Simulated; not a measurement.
# linear W chain: one bond drawn out, part 2 of 4

Wanted: the passage from contact to tunnelling in a linear W chain.

DFT revPBE, plane waves, PAW; relaxation of a chain's period (the session's first sound run).

So far. Step 2 (Relaxing the period): The cell's length comes to 2.304 Å with no moment. That is -24 % against the start, more than a small adjustment.

## (3) The wire at its relaxed period

This step: DFT revPBE, plane waves, PAW; channels and complex bands of a perfect chain.

At the relaxed period the Bloch states of the perfect chain are found at each energy: those that move forward count the open channels, and those that decay describe how a disturbance dies away inside the wire itself. An energy step of 0.035 eV is under the 0.039 eV that the program asks for its thermal average at 300 K.

File input.yaml:

```yaml
crystal:
  lattice:
    - [7.5, 0.0, 0.0]
    - [0.0, 7.5, 0.0]
    - [0.0, 0.0, 2.3035302457]
  atoms:
    - { symbol: W, position: [0.5, 0.5, 0.0] }
kpoints:
  mp_grid: { grid: [1, 1, 35] }
scf:
  occupations: { method: fermi_dirac, width: 0.05 }
hamiltonian:
  xc: revpbe
output:
  transmission:
    e_range: [-2, 2]
    de: 0.035
    kmesh: [1, 1]
    reduced_basis: true
    leads: [[0, 0]]
```

Command:

```bash
dft run input.yaml --threads 4 --pin off --max-ram 8192MiB --backend cpu --events-out ev --progress --plain --runs-dir out
```

Numbers of over 12 decimals in the logs are rounded to 6 here.

Log:

```text
[...]
Crystal: 1 atoms, lattice volume = 129.574 Å³
Basis set: ecut = 420 eV, 2527 PW (Γ)
Bands: 11, of which v1, the nominal top of the filled ones, is band 7 counted from 1 (6 counted from 0)
Symmetry: 16 space group operations
[...]
k-points: 18 of 35
[...]
SCF iter   1: F=—  HF=-10388.364480 eV  |F-HF|=—  |Δ(HF+E_count)|=         —  Δρ=5.67e-3  dr2=2.96e-2  ethr=1.77e-3  ⟨swp⟩=5.9  Hψ=1259  notcnv=0
[...]
SCF iter   7: F=-10388.396663 eV  HF=-10388.396663 eV  |F-HF|=8.20e-9  |Δ(HF+E_count)|=   5.47e-8  Δρ=4.01e-6  dr2=3.07e-8  ethr=7.14e-10  ⟨swp⟩=5.5  Hψ=850  notcnv=0
SCF 1 converged in 7 iterations: F = -10388.396663 eV  dr2 = 3.07e-8
[...]
transmission: 3 of 18 steps passed
transmission: 6 of 18 steps passed
[...]
transmission: 18 of 18 steps passed
SCF converged after 7 iterations
Free energy (F): -10388.396663 eV
[...]
Internal energy: -10388.379452 eV  (E = F + TS)
E sigma→0 (E₀):  -10388.388057 eV
Entropy (-TS):   -0.017211 eV (-17.211 meV/atom)
Fermi energy:    -1.176941 eV
[...]
--- Band table (eV; the first three rows and the last of 18) ---
  k-point 0: bands = [... 3 lower, -37.3755, -6.3734, -3.3187, -1.8886, -1.8614, 0.8752, 0.8752, 3.0129]
  k-point 1: bands = [... 3 lower, -37.4100, -6.2884, -3.2955, -1.8736, -1.8465, 0.8509, 0.8509, 3.0354]
  k-point 2: bands = [... 3 lower, -37.5117, -6.0362, -3.2254, -1.8287, -1.8020, 0.7704, 0.7704, 3.1029]
  k-point 17: bands = [... 3 lower, -38.9387, -4.3900, -4.3900, 0.5055, 0.5090, 0.9834, 4.2322, 8.0235]
--- Transmission ---
  basis      : 497 plane waves across, 3 finite elements along
  points     : 1, standing for a mesh of 1 x 1
  filling    : by the input's occupations and mesh, since the crystals that have channels conduct as metals do. If one of these is a semiconductor, that mesh has misplaced its level
  energies   : 115 from -2.000000 to 1.990000 eV about the Fermi level, 0.035000 eV apart; the leads are filled to 0.000000 eV, and channels, transmission and decay are at -0.005000 eV
  crystal 0  : W1, at the sites [0, 0], period 2.3035 Å: whole cells are its period
    offset         : up to 0.0000 Å between an atom of the period and one for which it stands
    filled         : 25.5 meV over the level at which it is neutral
    channels       : 6.000000e0 a spin
    conductance    : 8.2646e14 S/m² at 300 K; may be off by some 0.0 % by where its bands' edges are placed, 0.0 % from the distance to neutral
```

Run time: 8.8 s. Hardware: 4 threads of Arm Neoverse V1, shared host; peak memory 0.44 GiB.

This step gave:

```yaml
energy_at_zero_smearing: -10388.3881 eV
channels_at_the_energy_nearest_the_fermi_level_one_spin: 6
conductance_of_the_lead_as_this_run_defines_it: 6.000 G₀
band_gap: 0 eV
```

Open channels of the lead, one spin against energy, zero at the Fermi level:

| energy (eV) | open channels of the lead, one spin |
| --- | --- |
| -2.000 | 4 |
| -1.790 | 4 |
| -1.615 | 4 |
| -1.405 | 4 |
| -1.195 | 4 |
| -0.985 | 4 |
| -0.810 | 4 |
| -0.600 | 6 |
| -0.390 | 6 |
| -0.215 | 6 |
| -0.005 | 6 |
| 0.205 | 6 |
| 0.415 | 6 |
| 0.590 | 6 |
| 0.800 | 6 |
| 1.010 | 6 |
| 1.185 | 6 |
| 1.395 | 6 |
| 1.605 | 6 |
| 1.815 | 4 |

The slowest values at each energy, most degenerate partners merged, listed up to 1.5 1/Å. Im kz of the slowest decaying states against energy, zero at the Fermi level:

| energy (eV) | decay 1 (Å⁻¹) | decay 2 (Å⁻¹) | decay 3 (Å⁻¹) | decay 4 (Å⁻¹) |
| --- | --- | --- | --- | --- |
| -2.000 | 0.693 | 0.703 | 1.20 | 1.28 |
| -1.790 | 0.637 | 0.648 | 1.18 | 1.26 |
| -1.615 | 0.586 | 0.597 | 1.16 | 1.24 |
| -1.405 | 0.517 | 0.529 | 1.14 | 1.22 |
| -1.195 | 0.434 | 0.448 | 1.11 | 1.20 |
| -0.985 | 0.329 | 0.346 | 1.08 | 1.18 |
| -0.810 | 0.198 | 0.225 | 1.06 | 1.16 |
| -0.600 | 1.03 | 1.13 | 1.31 | 1.46 |
| -0.390 | 1.01 | 1.11 | 1.29 | 1.44 |
| -0.215 | 0.981 | 1.09 | 1.27 | 1.42 |
| -0.005 | 0.950 | 1.06 | 1.25 | 1.40 |
| 0.205 | 0.919 | 1.03 | 1.23 | 1.38 |
| 0.415 | 0.886 | 1.01 | 1.20 | 1.36 |
| 0.590 | 0.857 | 0.982 | 1.18 | 1.34 |
| 0.800 | 0.821 | 0.953 | 1.16 | 1.32 |
| 1.010 | 0.782 | 0.923 | 1.14 | 1.30 |
| 1.185 | 0.748 | 0.898 | 1.11 | 1.28 |
| 1.395 | 0.704 | 0.866 | 1.09 | 1.26 |
| 1.605 | 0.655 | 0.833 | 1.06 | 1.24 |
| 1.815 | 0.168 | 0.169 | 0.598 | 0.799 |

By hand: the program gives 8.2646 × 10^14 S/m² over the cell's cross-section of 56.25 Å² = 5.625 × 10^-19 m², so one cell conducts 4.649 × 10^-4 S. Divided by G0 = 2e²/h = 7.748 × 10^-5 S this is 6.00 G0, a resistance of 2.15 kΩ.

At the computed energy nearest the Fermi level there are 6 channels a spin, and the thermal average gives 6.00 G₀.

## (4) The open system, stretch of the bond -0.2 Å, k-mesh 1×1×5

This step: DFT revPBE, plane waves, PAW; transmission of a junction in a chain.

System of this step: linear W chain. The cell holds 12 atoms: 12 W. Cell: a = 7.500 Å, b = 7.500 Å, c = 27.442 Å, α = 90.0°, β = 90.0°, γ = 90.0°. Vacuum lies along a and b. The structure's axis is c.

The cell is now read as a scatterer between two semi-infinite leads, named by two sites one period apart. The scattering states in its self-consistent potential are matched to the leads' states at each energy. One point across is taken, as for a wire in vacuum.

File input.yaml:

```yaml
crystal:
  lattice:
    - [7.5, 0.0, 0.0]
    - [0.0, 7.5, 0.0]
    - [0.0, 0.0, 27.442362948]
  atoms:
    - { symbol: W, position: [0.5, 0.5, 0.0] }
    - { symbol: W, position: [0.5, 0.5, 0.083940667] }
    - { symbol: W, position: [0.5, 0.5, 0.167881334] }
    - { symbol: W, position: [0.5, 0.5, 0.251822001] }
    - { symbol: W, position: [0.5, 0.5, 0.335762667] }
    - { symbol: W, position: [0.5, 0.5, 0.419703334] }
    - { symbol: W, position: [0.5, 0.5, 0.496355999] }
    - { symbol: W, position: [0.5, 0.5, 0.580296666] }
    - { symbol: W, position: [0.5, 0.5, 0.664237333] }
    - { symbol: W, position: [0.5, 0.5, 0.748177999] }
    - { symbol: W, position: [0.5, 0.5, 0.832118666] }
    - { symbol: W, position: [0.5, 0.5, 0.916059333] }
kpoints:
  mp_grid: { grid: [1, 1, 5] }
scf:
  occupations: { method: fermi_dirac, width: 0.05 }
hamiltonian:
  xc: revpbe
output:
  transmission:
    e_range: [-2, 2]
    de: 0.035
    kmesh: [1, 1]
    reduced_basis: true
    leads: [[11, 0]]
  dos: { projected: true, e_range: [-4, 3] }
  write_potential: true
  write_density: true
  volumetric_format: npy
```

Log:

```text
[...]
Crystal: 12 atoms, lattice volume = 1543.633 Å³
Basis set: ecut = 420 eV, 30243 PW (Γ)
Bands: 101, of which v1, the nominal top of the filled ones, is band 84 counted from 1 (83 counted from 0)
Symmetry: 16 space group operations
[...]
k-points: 3 of 5
[...]
SCF iter   1: F=—  HF=-124660.033560 eV  |F-HF|=—  |Δ(HF+E_count)|=         —  Δρ=5.48e-3  dr2=3.95e-1  ethr=1.77e-3  ⟨swp⟩=7.3  Hψ=1155  notcnv=0
[...]
SCF iter  10: F=-124660.474304 eV  HF=-124660.474304 eV  |F-HF|=2.08e-9  |Δ(HF+E_count)|=   3.56e-8  Δρ=9.20e-7  dr2=3.54e-8  ethr=5.95e-11  ⟨swp⟩=2.7  Hψ=552  notcnv=0
SCF 1 converged in 10 iterations: F = -124660.474304 eV  dr2 = 3.54e-8
[...]
transmission: 34 of 204 steps passed
transmission: 68 of 204 steps passed
[...]
transmission: 204 of 204 steps passed
WARN: The output density's exchange-correlation potential varies sharply where the density is thin. Do not read a vacuum level from v_tot or v_xc, or from such a field of the output density. On a cell that repeats whose density bears no net charge and no dipole along the vacuum's axis use v_es (v_loc + v_h of the components); under efield.dipole_correction with no amplitude use v_es + v_field, which holds any externa [...]
SCF converged after 10 iterations
Free energy (F): -124660.474304 eV
[...]
Internal energy: -124660.260413 eV  (E = F + TS)
E sigma→0 (E₀):  -124660.367359 eV
Entropy (-TS):   -0.213892 eV (-17.824 meV/atom)
Fermi energy:    -1.173270 eV
[...]
--- Band table (eV) ---
  k-point 0: bands = [... 80 lower, -1.4058, -1.3836, -1.3592, -1.3364, -0.8561, -0.8462, -0.8392, -0.7852, ... 13 higher]
  k-point 1: bands = [... 80 lower, -1.4754, -1.4521, -1.2816, -1.2600, -1.0499, -0.9470, -0.9288, -0.7793, ... 13 higher]
  k-point 2: bands = [... 80 lower, -1.3153, -1.2594, -1.2025, -1.2025, -1.1801, -1.1597, -1.0592, -1.0398, ... 13 higher]
--- Transmission ---
  basis      : 497 plane waves across, 34 finite elements along
  points     : 1, standing for a mesh of 1 x 1
[...]
crystal 0  : W1, at the sites [11, 0], period 2.3035 Å, over 27.64 Å; its Hamiltonian steps by up to 8.0 meV
[...]
filled         : 1.0 meV under the level at which it is neutral
    channels       : 6.000000e0 a spin
[...]
junction   : crystal 0 to crystal 0, -0.45 to 24.69 Å
    transmission   : 5.642116e0 a spin
    error estimate : 1.907780e-3 a spin from the reduction of the transverse basis, at the most 4.786257e-3 at 1.605000 eV
    conductance    : 7.7671e14 S/m² at 300 K (7.7668e14 on every other energy)
    error estimate : 0.0 % from the energy spacing and 0.0 % from band edges of the leads and from resonances (wavevectors taken as independent; lower de), 0.0 % from the reduction of the transverse basis, 0.0 % from the steps of its leads' Hamiltonians or their offsets (lay more layers), 0.0 % from the distance to neutral
    resistance     : 7.7524e-5 Ω µm² beyond half of each lead's own
```

Run time: 42 s. Hardware: 4 threads; peak memory 2.4 GiB.

This step gave:

```
energy at zero smearing                                      : -124660.3674 eV
transmission at the energy nearest the Fermi level, one spin : 5.642
step of the lead's Hamiltonian                               : 8 meV
conductance of the junction                                  : 5.639 G₀
```

Transmission, one spin against energy, zero at the Fermi level:

energy (eV), transmission, one spin and a bar from the least value:
```
   -2.000       3.15 
   -1.895       3.38 ###
   -1.790       3.49 ####
   -1.685       3.55 #####
   -1.615       3.58 #####
   -1.510       3.62 ######
   -1.405       3.65 ######
   -1.300       3.67 ######
   -1.195       3.69 #######
   -1.090       3.70 #######
   -0.985       3.71 #######
   -0.915       3.71 #######
   -0.810       3.71 #######
   -0.705       3.72 #######
   -0.600       4.83 ####################
   -0.495       5.32 ##########################
   -0.390       5.43 ###########################
   -0.285       5.51 ############################
   -0.215       5.56 #############################
   -0.110       5.62 ##############################
   -0.005       5.64 ##############################
    0.100       5.63 ##############################
    0.205       5.59 #############################
    0.310       5.55 #############################
    0.415       5.50 ############################
    0.485       5.47 ############################
    0.590       5.44 ############################
    0.695       5.39 ###########################
    0.800       5.35 ###########################
    0.905       5.31 ##########################
    1.010       5.27 ##########################
    1.115       5.23 #########################
    1.185       5.20 #########################
    1.290       5.13 ########################
    1.395       5.03 #######################
    1.500       4.87 #####################
    1.605       4.59 #################
    1.710       3.73 #######
    1.815       3.67 ######
    1.885       3.63 ######
```

The open channels of the lead, one spin by energy, zero at the Fermi level:

energy (eV), open channels of the lead, one spin and a bar from the least value:
```
   -2.000       4.00 
   -1.790       4.00 
   -1.615       4.00 
   -1.405       4.00 
   -1.195       4.00 
   -0.985       4.00 
   -0.810       4.00 
   -0.600       6.00 ##############################
   -0.390       6.00 ##############################
   -0.215       6.00 ##############################
   -0.005       6.00 ##############################
    0.205       6.00 ##############################
    0.415       6.00 ##############################
    0.590       6.00 ##############################
    0.800       6.00 ##############################
    1.010       6.00 ##############################
    1.185       6.00 ##############################
    1.395       6.00 ##############################
    1.605       6.00 ##############################
    1.815       4.00
```

Projected DOS an atom over height of the atomic layer and energy from the Fermi level. Layers: W W W W W W W W W W W W (hydrogen named only where alone); broadened by a Gaussian of 0.15 eV, since few k-points sample the long cell.

Ten even steps from '0' (0.16 states/eV) to '9' (3.25 states/eV), each cell a mean:
```
334532235433
645753357546
564663366465
554563365455
556473374655
566574475665
666774477666
889875578988
999789987999
444467764444
222232232222
222321123222
343432234343
454432234454
433435534334
312434434213
134321123431
444311113444
443223322344
101148841101
000012210000
000000000000
```
Columns: height of the atomic layer (Å) from 2.3e-9 to 25.1; rows upwards: energy from the Fermi level (eV) from -3.98 to 1.47.

By hand: the program gives 7.7671 × 10^14 S/m² over the cell's cross-section of 56.25 Å² = 5.625 × 10^-19 m², so one cell conducts 4.369 × 10^-4 S. Divided by G0 = 2e²/h = 7.748 × 10^-5 S this is 5.64 G0, a resistance of 2.29 kΩ.

The conductance is 5.64 G₀, with 6 channels a spin open in the lead. The lead's Hamiltonian steps by 8.0 meV, which the program lets pass, though it counts in the error estimate.

## (5) The open system, stretch of the bond 0.3 Å, k-mesh 1×1×5

The bond is now opened by 0.3 Å, the other bonds kept.

The cell differs from the one that the last finished run ended in (c 27.442 → 27.942 Å).

input.yaml, the sections that differ from step 4:

```yaml
crystal:
  lattice:
    - [7.5, 0.0, 0.0]
    - [0.0, 7.5, 0.0]
    - [0.0, 0.0, 27.942362948]
  atoms:
    - { symbol: W, position: [0.5, 0.5, 0.0] }
    - { symbol: W, position: [0.5, 0.5, 0.082438634] }
    - { symbol: W, position: [0.5, 0.5, 0.164877269] }
    - { symbol: W, position: [0.5, 0.5, 0.247315903] }
    - { symbol: W, position: [0.5, 0.5, 0.329754538] }
    - { symbol: W, position: [0.5, 0.5, 0.412193172] }
    - { symbol: W, position: [0.5, 0.5, 0.505368193] }
    - { symbol: W, position: [0.5, 0.5, 0.587806828] }
    - { symbol: W, position: [0.5, 0.5, 0.670245462] }
    - { symbol: W, position: [0.5, 0.5, 0.752684097] }
    - { symbol: W, position: [0.5, 0.5, 0.835122731] }
    - { symbol: W, position: [0.5, 0.5, 0.917561366] }
# kpoints, scf, hamiltonian, output: as in step 4
```

Log:

```text
[...]
Crystal: 12 atoms, lattice volume = 1571.758 Å³
Basis set: ecut = 420 eV, 30749 PW (Γ)
Bands: 101, of which v1, the nominal top of the filled ones, is band 84 counted from 1 (83 counted from 0)
Symmetry: 16 space group operations
[...]
k-points: 3 of 5
[...]
SCF iter   1: F=—  HF=-124660.091161 eV  |F-HF|=—  |Δ(HF+E_count)|=         —  Δρ=5.38e-3  dr2=1.44e0  ethr=1.77e-3  ⟨swp⟩=7.3  Hψ=1165  notcnv=0
[...]
SCF iter   9: F=-124660.467526 eV  HF=-124660.467526 eV  |F-HF|=7.70e-9  |Δ(HF+E_count)|=   3.39e-7  Δρ=1.42e-6  dr2=5.50e-8  ethr=5.95e-11  ⟨swp⟩=7.3  Hψ=890  notcnv=0
SCF 1 converged in 9 iterations: F = -124660.467526 eV  dr2 = 5.50e-8
[...]
transmission: 35 of 210 steps passed
transmission: 70 of 210 steps passed
[...]
transmission: 210 of 210 steps passed
[...]
SCF converged after 9 iterations
Free energy (F): -124660.467526 eV
[...]
Internal energy: -124660.240537 eV  (E = F + TS)
E sigma→0 (E₀):  -124660.354032 eV
Entropy (-TS):   -0.226989 eV (-18.916 meV/atom)
Fermi energy:    -1.230381 eV
[...]
--- Band table (eV) ---
  k-point 0: bands = [... 80 lower, -1.4442, -1.4219, -1.3831, -1.3596, -0.9716, -0.9387, -0.9216, -0.8750, ... 13 higher]
  k-point 1: bands = [... 80 lower, -1.5013, -1.4777, -1.3186, -1.2965, -1.1632, -1.0113, -0.9928, -0.9926, ... 13 higher]
  k-point 2: bands = [... 80 lower, -1.4575, -1.3413, -1.2600, -1.2600, -1.2295, -1.2087, -1.1090, -1.0891, ... 13 higher]
--- Transmission ---
  basis      : 497 plane waves across, 35 finite elements along
  points     : 1, standing for a mesh of 1 x 1
[...]
filled         : 15.0 meV under the level at which it is neutral
    channels       : 6.000000e0 a spin
[...]
junction   : crystal 0 to crystal 0, -0.45 to 25.19 Å
    transmission   : 5.246748e0 a spin
[...]
conductance    : 7.2172e14 S/m² at 300 K (7.2166e14 on every other energy)
[...]
resistance     : 1.7562e-4 Ω µm² beyond half of each lead's own
```

Wall time 43 s (4 threads); peak memory 2.4 GiB; 2.5 min of CPU time.

This step gave:

| Quantity | Value |
| --- | --- |
| energy at zero smearing | -124660.3540 eV |
| transmission at the energy nearest the Fermi level, one spin | 5.247 |
| step of the lead's Hamiltonian | 10.9 meV |
| conductance of the junction | 5.240 G₀ |

Table of transmission, one spin by energy, zero at the Fermi level:

| energy (eV) | transmission, one spin |
| --- | --- |
| -2.000 | 2.48 |
| -1.790 | 2.88 |
| -1.615 | 3.07 |
| -1.405 | 3.22 |
| -1.195 | 3.31 |
| -0.985 | 3.36 |
| -0.810 | 3.38 |
| -0.600 | 4.08 |
| -0.390 | 4.86 |
| -0.215 | 5.08 |
| -0.005 | 5.25 |
| 0.205 | 5.14 |
| 0.415 | 4.99 |
| 0.590 | 4.88 |
| 0.800 | 4.74 |
| 1.010 | 4.64 |
| 1.185 | 4.58 |
| 1.395 | 4.42 |
| 1.605 | 4.04 |
| 1.815 | 3.43 |

Projected DOS an atom over height of the atomic layer and energy from the Fermi level. Layers: W W W W W W W W W W W W (hydrogen named only where alone); broadened by a Gaussian of 0.15 eV, since few k-points sample the long cell.

Ten even steps from '0' (0.12 states/eV) to '9' (3.40 states/eV), each cell a mean:
```
212422421233
643755734644
463566536455
465477456455
556377365555
556488465555
666599566666
878999987888
889777798888
444244244444
222233222222
231344313222
243444434244
444433444444
543433434533
212322321222
213422431233
345422454333
443211234444
110000001111
000000000000
000000000000
```
Columns: height of the atomic layer (Å) from 2.30 to 27.9 (not evenly spaced); rows upwards: energy from the Fermi level (eV) from -3.98 to 1.47.

The conductance is 5.24 G₀, with 6 channels a spin open in the lead. The conductance is 0.93 times that of the last run that gave one. The lead's Hamiltonian steps by 10.9 meV, which the program lets pass, though it counts in the error estimate.

(Continued in part 3 of 4.)

[Logs are printed without paths, hosts, clocks, repeated set-up lines and the standing remarks that a program may print on its own settings, such as how far it seeks lower states.]

[Hosts, paths, dates, database ids (printed as entryN), source tags and the programs' standing remarks are cut or masked in the printed files.]
